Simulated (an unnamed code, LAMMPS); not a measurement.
# A ladder of settings on amorphous Si (100 atoms), part 2 of 3

Aim: see how far forces, energy and pressure of amorphous Si (100 atoms) move when the settings change, and what each change costs. A setting counts as converged where the r.m.s. difference of forces stays under 1 % of the r.m.s. force.

unnamed code; Kohn-Sham DFT, PBE, PAW (set soft_2), plane waves.

The cell: 100 Si. The quench rate of 500 K/ps is many orders above laboratory rates. The network of bonds at the start is that of the classical potential that made the cell. Sampling is at Γ alone, for a cell whose shortest periodic width is 13 Å.

So far. Step 3 (Plane-wave single point): The r.m.s. force component of 0.70 eV/Å and the pressure of -0.99 GPa set the scale for the differences below.

## Step 4: Support functions high

With localised support functions most steps grow linearly with size, though the diagonalisation grows faster unless the density matrix is cut; this run measures error and cost at this size.

This step: Kohn-Sham DFT, PBE, PAW (set soft_2), localised support functions (high) (unnamed code).

File input.yaml:

```yaml
crystal:
  lattice:
    - [12.7275, 0.0, 0.0]
    - [0.0, 12.7275, 0.0]
    - [0.0, 0.0, 12.7275]
  atoms:
    [... the 100 atom lines of step 3 ...]
kpoints:
  mp_grid: { grid: [1, 1, 1] }
hamiltonian:
  xc: pbe
scf:
  occupations: { method: gaussian, width: 0.05 }
  eigensolver: { kind: { support_functions: { accuracy: high } } }
  max_iter: 150
output:
  forces: true
  stress: true
  populations: true
  dos:
    method: { smearing: { sigma: 0.08 } }
    de: 0.1
    projected: { site_lists: { Si: [Si] } }
  eigenvalues: true
```

On the command line:

```
> dft run input.yaml --threads 4 --pin off --max-ram 8192MiB --backend cpu --events-out ev --progress --plain --runs-dir out
```

Numbers of over 12 decimals in the logs are rounded to 6 here.

The program printed:

```text
Warning: scf.eigensolver.kind.support_functions: disabling space-group detection — the functions' gradient is summed over unrotated k-points, so no spatial operation reduces the k-mesh or symmetrises the density; time reversal is kept, so that k and −k are solved as one point where they differ and the mesh holds both, and exact exchange and, on two spinor components, a DFT+U term hold to it where the run has them: [...]
settings of this run that can trade accuracy for cost: scf.eigensolver.kind.support_functions [...]
[...]
Crystal: 100 atoms, lattice volume = 2061.718 Å³
Basis set: ecut = 420 eV, 40339 PW (Γ), exchange–correlation on 180×180×180 points (8 copies of the dense FFT grid, shifted against one another)
Bands: 240, of which v1, the nominal top of the filled ones, is band 200 counted from 1 (199 counted from 0)
Symmetry: 1 space group operations
k-points: 1
[...]
SCF iter   1: F=—  HF=-63520.745995 eV  |F-HF|=—  |Δ(HF+E_count)|=         —  Δρ=3.29e-2  dr2=2.98e1  ethr=1.00e-1
[...]
SCF iter  14: F=—  HF=-63541.898824 eV  |F-HF|=—  |Δ(HF+E_count)|=   1.60e-4  Δρ=3.68e-7  dr2=7.23e-9  ethr=6.80e-12  κ⁻¹=5.5e-6(r=7)
SCF iter  15: F=-63541.898915 eV  HF=-63541.898915 eV  |F-HF|=8.66e-10  |Δ(HF+E_count)|=   9.12e-5  Δρ=1.83e-7  dr2=1.67e-9  ethr=1.81e-12
SCF 1 converged in 15 iterations: F = -63541.899660 eV  dr2 = 1.67e-9
[...]
output.dos: on the support functions the solved levels are converged up to 1.184 eV from the Fermi level, so that the curves end at 0.704 eV, below the run's highest bands: a larger scf.n_extra_bands or scf.max_iter (beside forces or a stress its default or more) can extend them
SCF converged after 15 iterations
Stability not checked: this state was not tested for a lower state beside it, because the mixer in use, unlike msr1, does not test its closes by its own steps (another_mixer; see scf.mixing.algorithm and scf.lower_state_search)
Free energy (F): -63541.899660 eV
[...]
Internal energy: -63541.868840 eV  (E = F + TS)
E sigma→0 (E₀):  -63541.884250 eV
Entropy (-TS):   -0.030820 eV (-0.308 meV/atom)
Fermi energy:    6.096085 eV
[...]
Σ components = -63541.899660   (vs F -63541.899660, Δ=0.00e0)
--- Forces (eV/Å), atoms counted from 1 ---
  atom   1  Si     0.09644616     0.99574430    -0.58676528
  atom   2  Si     0.60943228     0.33261768     0.30832199
  atom   3  Si    -0.40796776    -0.70162559     0.88270392
  atom   4  Si     1.11261381    -0.11550080    -0.74851699
[...]
atom 100  Si    -0.73807804     0.43081410    -0.80575545
  max |Σ_I F_I| component: 1.80e-4 eV/Å
--- Stress (GPa, compression-positive) ---
       -1.117442       0.560082      -0.268261
        0.560082      -1.764904      -0.185451
       -0.268261      -0.185451      -0.090322
  P = ⅓ Tr σ = -0.9909 GPa (-9.909 kbar)
--- Band table (eV) ---
[...]
--- Löwdin populations: 100 sites ---
  site symbol       q [e]
     0     Si      3.9213
     1     Si      3.9639
     2     Si      3.9351
[...]
99     Si      3.9408
  spilling = 0.012907 (of n_electrons = 400.000000)
[...]
```

Elapsed: 3 min, on 4 threads of Arm Neoverse V2, shared host; peak memory 4 GiB; 12 min of CPU time.

The program notes that the band table was not solved further than the SCF left it and it switched symmetry off.

Keys that differ from the reference: support_functions.accuracy = "high" and scf.max_iter = 150.

Forces differ from the reference by 0.085 meV/Å r.m.s., 0.012 % of their size, well within a tolerance of 1 %; the energy by -0.26 meV/atom. It took 3 min and 15 cycles; the reference's time can't be set against it, since the two runs asked for unlike analyses.

## Step 5: Functional r2SCAN (500 eV)

The meta-GGA r2SCAN uses the kinetic energy density as well as the density and its gradient. Besides, the cutoff goes from 420 to 500 eV.

This step: Kohn-Sham DFT, r2SCAN, PAW (set soft_2), plane waves (unnamed code).

Edit input.yaml of step 4 so:

```diff
@@ -10,7 +10,5 @@
 hamiltonian:
-  xc: pbe
+  xc: r2scan
 scf:
   occupations: { method: gaussian, width: 0.05 }
-  eigensolver: { kind: { support_functions: { accuracy: high } } }
-  max_iter: 150
 output:
```

The program printed:

```text
[...]
Crystal: 100 atoms, lattice volume = 2061.718 Å³
Basis set: ecut = 500 eV, 52299 PW (Γ), exchange–correlation on 384×384×384 points (64 copies of the dense FFT grid, shifted against one another)
Bands: 300, of which v1, the nominal top of the filled ones, is band 200 counted from 1 (199 counted from 0)
Symmetry: 1 space group operations
[...]
k-points: 1
[...]
SCF iter   1: F=—  HF=-63859.985146 eV  |F-HF|=—  |Δ(HF+E_count)|=         —  Δρ=6.05e-3  dr2=1.72e0  dr2_τ=4.84e-1  ethr=1.77e-3  ⟨swp⟩=7.0  Hψ=1586  notcnv=0  defer=52
[...]
SCF iter  11: F=—  HF=-63860.601960 eV  |F-HF|=—  |Δ(HF+E_count)|=   1.93e-7  Δρ=1.58e-6  dr2=3.48e-7  dr2_τ=1.11e-9  ethr=3.90e-10  ⟨swp⟩=2.0  Hψ=280  notcnv=0  defer=89
SCF iter  12: F=-63860.601960 eV  HF=-63860.601960 eV  |F-HF|=2.41e-8  |Δ(HF+E_count)|=   7.12e-8  Δρ=7.15e-7  dr2=6.46e-8  dr2_τ=1.90e-10  ethr=2.50e-11  ⟨swp⟩=17.0  Hψ=1869  notcnv=0
SCF 1 converged in 12 iterations: F = -63860.601960 eV  dr2 = 6.46e-8
[...]
SCF converged after 12 iterations
Free energy (F): -63860.601960 eV
[...]
Internal energy: -63860.585602 eV  (E = F + TS)
E sigma→0 (E₀):  -63860.593781 eV
Entropy (-TS):   -0.016358 eV (-0.164 meV/atom)
Fermi energy:    6.112149 eV
[...]
Σ components = -63860.601960   (vs F -63860.601960, Δ=0.00e0)
--- Forces (eV/Å), atoms counted from 1 ---
  atom   1  Si     0.18522023     1.04583061    -0.71447306
  atom   2  Si     0.70627132     0.43090635     0.40143178
  atom   3  Si    -0.41030039    -0.69694570     0.80452883
  atom   4  Si     1.27017676    -0.18705687    -0.71422149
[...]
atom 100  Si    -0.94008372     0.51970217    -0.78493394
  max |Σ_I F_I| component: 2.44e-5 eV/Å
--- Stress (GPa, compression-positive) ---
       -2.325772       0.614473      -0.334002
        0.614473      -2.986603      -0.239024
       -0.334002      -0.239024      -1.104549
  P = ⅓ Tr σ = -2.1390 GPa (-21.390 kbar)
--- Band table (eV) ---
[...]
--- Löwdin populations: 100 sites ---
  site symbol       q [e]
     0     Si      3.9201
     1     Si      3.9645
     2     Si      3.9316
[...]
99     Si      3.9398
  spilling = 0.013369 (of n_electrons = 400.000000)
```

Elapsed: 62 s, on 4 threads; peak memory 4.7 GiB.

Forces differ from the reference by 100 meV/Å r.m.s., 14 % of their size; the pressure by -1.2 GPa. It took 62 s and 12 cycles; the reference's time can't be set against it, since the two runs asked for unlike analyses.

## Step 6: Functional RPBE

This functional strengthens the gradient correction of exchange, which tends to weaken binding against PBE.

This step: Kohn-Sham DFT, RPBE, PAW (set soft_2), plane waves (unnamed code).

Edit input.yaml of step 5 so:

```diff
@@ -10,3 +10,3 @@
 hamiltonian:
-  xc: r2scan
+  xc: rpbe
 scf:
```

The program printed:

```text
[...]
Crystal: 100 atoms, lattice volume = 2061.718 Å³
Basis set: ecut = 420 eV, 40339 PW (Γ), exchange–correlation on 180×180×180 points (8 copies of the dense FFT grid, shifted against one another)
Bands: 300, of which v1, the nominal top of the filled ones, is band 200 counted from 1 (199 counted from 0)
Symmetry: 1 space group operations
[...]
k-points: 1
[...]
SCF iter   1: F=—  HF=-63850.754336 eV  |F-HF|=—  |Δ(HF+E_count)|=         —  Δρ=4.80e-3  dr2=1.43e0  ethr=1.77e-3  ⟨swp⟩=6.0  Hψ=1395  notcnv=0  defer=49
[...]
SCF iter   8: F=—  HF=-63850.594489 eV  |F-HF|=—  |Δ(HF+E_count)|=   9.63e-6  Δρ=3.16e-6  dr2=7.20e-7  ethr=1.12e-9  ⟨swp⟩=3.0  Hψ=413  notcnv=0  defer=89
SCF iter   9: F=-63850.594490 eV  HF=-63850.594490 eV  |F-HF|=5.11e-8  |Δ(HF+E_count)|=   1.14e-6  Δρ=1.05e-6  dr2=8.12e-8  ethr=2.50e-11  ⟨swp⟩=18.0  Hψ=2005  notcnv=0
SCF 1 converged in 9 iterations: F = -63850.594490 eV  dr2 = 8.12e-8
[...]
SCF converged after 9 iterations
Free energy (F): -63850.594490 eV
[...]
Internal energy: -63850.566674 eV  (E = F + TS)
E sigma→0 (E₀):  -63850.580582 eV
Entropy (-TS):   -0.027816 eV (-0.278 meV/atom)
Fermi energy:    6.197995 eV
[...]
Σ components = -63850.594490   (vs F -63850.594490, Δ=0.00e0)
--- Forces (eV/Å), atoms counted from 1 ---
  atom   1  Si     0.08836160     1.00973060    -0.59819930
  atom   2  Si     0.62125350     0.32812462     0.31537756
  atom   3  Si    -0.41413827    -0.72592947     0.90057199
  atom   4  Si     1.12598532    -0.11886662    -0.77253196
[...]
atom 100  Si    -0.72003845     0.43720019    -0.82429847
  max |Σ_I F_I| component: 2.99e-5 eV/Å
--- Stress (GPa, compression-positive) ---
        0.206600       0.573237      -0.258890
        0.573237      -0.458673      -0.186061
       -0.258890      -0.186061       1.254495
  P = ⅓ Tr σ = 0.3341 GPa (3.341 kbar)
--- Band table (eV) ---
[...]
--- Löwdin populations: 100 sites ---
  site symbol       q [e]
     0     Si      3.9211
     1     Si      3.9635
     2     Si      3.9340
[...]
99     Si      3.9397
  spilling = 0.013112 (of n_electrons = 400.000000)
```

Elapsed: 21 s, on 4 threads; peak memory 2.1 GiB.

Forces differ from the reference by 16 meV/Å r.m.s., 2.3 % of their size; the pressure by +1.3 GPa.

## Step 7: Functional revPBE

This functional strengthens the gradient correction of exchange, which tends to weaken binding against PBE.

This step: Kohn-Sham DFT, revPBE, PAW (set soft_2), plane waves (unnamed code).

Edit input.yaml of step 6 so:

```diff
@@ -10,3 +10,3 @@
 hamiltonian:
-  xc: rpbe
+  xc: revpbe
 scf:
```

The program printed:

```text
[...]
Crystal: 100 atoms, lattice volume = 2061.718 Å³
Basis set: ecut = 420 eV, 40339 PW (Γ), exchange–correlation on 180×180×180 points (8 copies of the dense FFT grid, shifted against one another)
Bands: 300, of which v1, the nominal top of the filled ones, is band 200 counted from 1 (199 counted from 0)
Symmetry: 1 space group operations
[...]
k-points: 1
[...]
SCF iter   1: F=—  HF=-63764.006439 eV  |F-HF|=—  |Δ(HF+E_count)|=         —  Δρ=4.63e-3  dr2=1.39e0  ethr=1.77e-3  ⟨swp⟩=6.0  Hψ=1395  notcnv=0  defer=49
[...]
SCF iter   9: F=—  HF=-63763.840430 eV  |F-HF|=—  |Δ(HF+E_count)|=   1.54e-6  Δρ=1.17e-6  dr2=1.09e-7  ethr=2.09e-10  ⟨swp⟩=3.0  Hψ=413  notcnv=0  defer=89
SCF iter  10: F=-63763.840430 eV  HF=-63763.840430 eV  |F-HF|=1.22e-8  |Δ(HF+E_count)|=   1.51e-7  Δρ=4.21e-7  dr2=1.36e-8  ethr=2.50e-11  ⟨swp⟩=19.0  Hψ=1866  notcnv=0
SCF 1 converged in 10 iterations: F = -63763.840430 eV  dr2 = 1.36e-8
[...]
SCF converged after 10 iterations
Free energy (F): -63763.840430 eV
[...]
Internal energy: -63763.811798 eV  (E = F + TS)
E sigma→0 (E₀):  -63763.826114 eV
Entropy (-TS):   -0.028632 eV (-0.286 meV/atom)
Fermi energy:    6.172906 eV
[...]
Σ components = -63763.840430   (vs F -63763.840430, Δ=0.00e0)
--- Forces (eV/Å), atoms counted from 1 ---
  atom   1  Si     0.08982841     1.00567718    -0.59521632
  atom   2  Si     0.61760296     0.32842481     0.31329630
  atom   3  Si    -0.41276736    -0.72055881     0.89694140
  atom   4  Si     1.12222527    -0.11712607    -0.76626043
[...]
atom 100  Si    -0.72445411     0.43469462    -0.82100946
  max |Σ_I F_I| component: 2.97e-5 eV/Å
--- Stress (GPa, compression-positive) ---
       -0.134581       0.569770      -0.260090
        0.569770      -0.795998      -0.185919
       -0.260090      -0.185919       0.907126
  P = ⅓ Tr σ = -0.0078 GPa (-0.078 kbar)
--- Band table (eV) ---
[...]
--- Löwdin populations: 100 sites ---
  site symbol       q [e]
     0     Si      3.9212
     1     Si      3.9636
     2     Si      3.9343
[...]
99     Si      3.9398
  spilling = 0.013059 (of n_electrons = 400.000000)
```

It took 22 s on 4 threads; peak memory 2.1 GiB.

Forces differ from the reference by 13 meV/Å r.m.s., 1.8 % of their size; the pressure by +0.98 GPa.

## Step 8: Support functions medium

The cell is solved in localised support functions.

This step: Kohn-Sham DFT, PBE, PAW (set soft_2), localised support functions (medium) (unnamed code).

input.yaml, the sections that differ from step 7:

```yaml
hamiltonian:
  xc: pbe
scf:
  occupations: { method: gaussian, width: 0.05 }
  eigensolver: { kind: { support_functions: { accuracy: medium } } }
  max_iter: 150
output:
  forces: true
  stress: true
  populations: true
  dos:
    method: { smearing: { sigma: 0.15 } }
    de: 0.1
    projected: { site_lists: { Si: [Si] } }
  eigenvalues: true
# crystal, kpoints: as in step 7
```

The program printed:

```text
[...]
Crystal: 100 atoms, lattice volume = 2061.718 Å³
Basis set: ecut = 420 eV, 40339 PW (Γ), exchange–correlation on 180×180×180 points (8 copies of the dense FFT grid, shifted against one another)
Bands: 240, of which v1, the nominal top of the filled ones, is band 200 counted from 1 (199 counted from 0)
Symmetry: 1 space group operations
k-points: 1
[...]
SCF iter   1: F=—  HF=-63518.257362 eV  |F-HF|=—  |Δ(HF+E_count)|=         —  Δρ=3.29e-2  dr2=2.94e1  ethr=1.00e-1
[...]
SCF iter  10: F=—  HF=-63541.853264 eV  |F-HF|=—  |Δ(HF+E_count)|=   3.08e-3  Δρ=7.81e-6  dr2=4.11e-6  ethr=6.30e-9  κ⁻¹=1.1e-6(r=7)
SCF iter  11: F=-63541.858145 eV  HF=-63541.858145 eV  |F-HF|=3.65e-7  |Δ(HF+E_count)|=   4.88e-3  Δρ=6.33e-6  dr2=1.36e-6  ethr=1.03e-9
SCF 1 converged in 11 iterations: F = -63541.898115 eV  dr2 = 1.36e-6
[...]
SCF converged after 11 iterations
[...]
Free energy (F): -63541.898115 eV
[...]
Internal energy: -63541.867621 eV  (E = F + TS)
E sigma→0 (E₀):  -63541.882868 eV
Entropy (-TS):   -0.030494 eV (-0.305 meV/atom)
Fermi energy:    6.096626 eV
[...]
Σ components = -63541.898115   (vs F -63541.898115, Δ=0.00e0)
--- Forces (eV/Å), atoms counted from 1 ---
  atom   1  Si     0.09648245     0.99589575    -0.58709928
  atom   2  Si     0.60978314     0.33268442     0.30758337
  atom   3  Si    -0.40840968    -0.70181318     0.88289337
  atom   4  Si     1.11258174    -0.11532598    -0.74812228
[...]
atom 100  Si    -0.73828778     0.43094951    -0.80543157
  max |Σ_I F_I| component: 3.54e-3 eV/Å
--- Stress (GPa, compression-positive) ---
       -1.108887       0.560223      -0.268467
        0.560220      -1.755766      -0.185210
       -0.268463      -0.185206      -0.081556
  P = ⅓ Tr σ = -0.9821 GPa (-9.821 kbar)
--- Band table (eV) ---
[...]
--- Löwdin populations: 100 sites ---
  site symbol       q [e]
     0     Si      3.9213
     1     Si      3.9639
     2     Si      3.9351
[...]
99     Si      3.9409
  spilling = 0.012904 (of n_electrons = 400.000000)
[...]
```

It took 66 s on 4 threads; peak memory 2.2 GiB.

Keys that differ from the reference: support_functions.accuracy = "medium" and scf.max_iter = 150.

Forces differ from the reference by 0.37 meV/Å r.m.s., 0.052 % of their size, well within a tolerance of 1 %; the energy by -0.25 meV/atom. It took 66 s and 11 cycles; the reference's time can't be set against it, since the two runs asked for unlike analyses.

## Step 9: Cutoff 600 eV

A higher cutoff tests whether the basis of the reference is converged. It goes from 420 to 600 eV.

This step: Kohn-Sham DFT, PBE, PAW (set soft_2), plane waves (unnamed code).

input.yaml, the sections that differ from step 8:

```yaml
scf:
  occupations: { method: gaussian, width: 0.05 }
output:
  forces: true
  stress: true
  populations: intrinsic
  dos:
    method: { smearing: { sigma: 0.08 } }
    de: 0.1
    projected: { site_lists: { Si: [Si] } }
  eigenvalues: true
basis:
  ecutwfc: "600 eV"
# crystal, kpoints, hamiltonian: as in step 8
```

The program printed:

```text
[...]
Crystal: 100 atoms, lattice volume = 2061.718 Å³
Basis set: ecut = 600 eV, 68891 PW (Γ), exchange–correlation on 216×216×216 points (8 copies of the dense FFT grid, shifted against one another)
Bands: 300, of which v1, the nominal top of the filled ones, is band 200 counted from 1 (199 counted from 0)
Symmetry: 1 space group operations
[...]
k-points: 1
[...]
SCF iter   1: F=—  HF=-63542.071843 eV  |F-HF|=—  |Δ(HF+E_count)|=         —  Δρ=4.33e-3  dr2=1.32e0  ethr=1.77e-3  ⟨swp⟩=6.0  Hψ=1383  notcnv=0  defer=51
[...]
SCF iter   8: F=—  HF=-63541.894258 eV  |F-HF|=—  |Δ(HF+E_count)|=   4.43e-6  Δρ=2.34e-6  dr2=4.52e-7  ethr=7.72e-10  ⟨swp⟩=2.0  Hψ=409  notcnv=0  defer=89
SCF iter   9: F=-63541.894259 eV  HF=-63541.894259 eV  |F-HF|=1.94e-8  |Δ(HF+E_count)|=   5.42e-7  Δρ=8.64e-7  dr2=6.52e-8  ethr=2.50e-11  ⟨swp⟩=19.0  Hψ=2052  notcnv=0
SCF 1 converged in 9 iterations: F = -63541.894259 eV  dr2 = 6.52e-8
[...]
SCF converged after 9 iterations
Free energy (F): -63541.894259 eV
[...]
Internal energy: -63541.863438 eV  (E = F + TS)
E sigma→0 (E₀):  -63541.878848 eV
Entropy (-TS):   -0.030821 eV (-0.308 meV/atom)
Fermi energy:    6.096107 eV
[...]
Σ components = -63541.894259   (vs F -63541.894259, Δ=0.00e0)
--- Forces (eV/Å), atoms counted from 1 ---
  atom   1  Si     0.09640201     0.99571374    -0.58677762
  atom   2  Si     0.60936267     0.33263145     0.30834214
  atom   3  Si    -0.40796973    -0.70165344     0.88278003
  atom   4  Si     1.11259946    -0.11549909    -0.74854408
[...]
atom 100  Si    -0.73804855     0.43079259    -0.80577101
  max |Σ_I F_I| component: 2.06e-5 eV/Å
--- Stress (GPa, compression-positive) ---
       -1.116421       0.560081      -0.268211
        0.560081      -1.763883      -0.185448
       -0.268211      -0.185448      -0.089357
  P = ⅓ Tr σ = -0.9899 GPa (-9.899 kbar)
--- Band table (eV) ---
[...]
--- intrinsic populations: 100 sites ---
  site symbol       q [e]
     0     Si      3.9674
     1     Si      4.0187
     2     Si      3.9788
[...]
99     Si      4.0020
  spilling = -0.000000 (of n_electrons = 400.000000)
```

The job ended after 34 s (4 threads; peak memory 3.2 GiB; 2.2 min of CPU time).

Forces differ from the reference by 0.063 meV/Å r.m.s., 0.009 % of their size, well within a tolerance of 1 %; the energy by -0.21 meV/atom. It took 34 s and 9 cycles; the reference's time can't be set against it, since the two runs asked for unlike analyses.

## Step 10: Cost against change

Each row is set against the plane-wave reference (Kohn-Sham DFT, PBE, PAW (set soft_2), plane waves; r.m.s. force component 0.702 eV/Å). Energies are set beside the reference only for runs with its functional, potentials and electron count. The program adds a Pulay correction for the finite basis to its stress, so pressure follows the cutoff otherwise than in a code without one. Times are for 4 threads of Arm Neoverse V2, shared host. The reference's time includes ELF and grids, which some other runs skip.

| run | Δ force, r.m.s. (meV/Å) | share of r.m.s. force (%) | Δ energy (meV/atom) | Δ pressure (GPa) | cycles | time | host memory (GiB) |
| --- | --- | --- | --- | --- | --- | --- | --- |
| reference | - | - | - | - | 9 | 24 s | 2.1 |
| support functions high | 0.085 | 0.0122 | -0.261 | -0.0021 | 15 | 3 min | 4.0 |
| functional r2SCAN (500 eV) | 100 | 14.3 | - | -1.15 | 12 | 62 s | 4.7 |
| functional RPBE | 16.5 | 2.35 | - | 1.32 | 9 | 21 s | 2.1 |
| functional revPBE | 12.5 | 1.78 | - | 0.981 | 10 | 22 s | 2.1 |
| support functions medium | 0.366 | 0.0521 | -0.245 | 0.0068 | 11 | 66 s | 2.2 |
| cutoff 600 eV | 0.063 | 0.009 | -0.207 | -0.0011 | 9 | 34 s | 3.2 |

(Part 2 of 3 ends here.)

[Logs are printed without paths, hosts, clocks, repeated set-up lines and the standing remarks that a program may print on its own settings, such as how far it seeks lower states.]

[Hosts, paths, dates, database ids (printed as entryN), source tags and the programs' standing remarks are cut or masked in the printed files.]
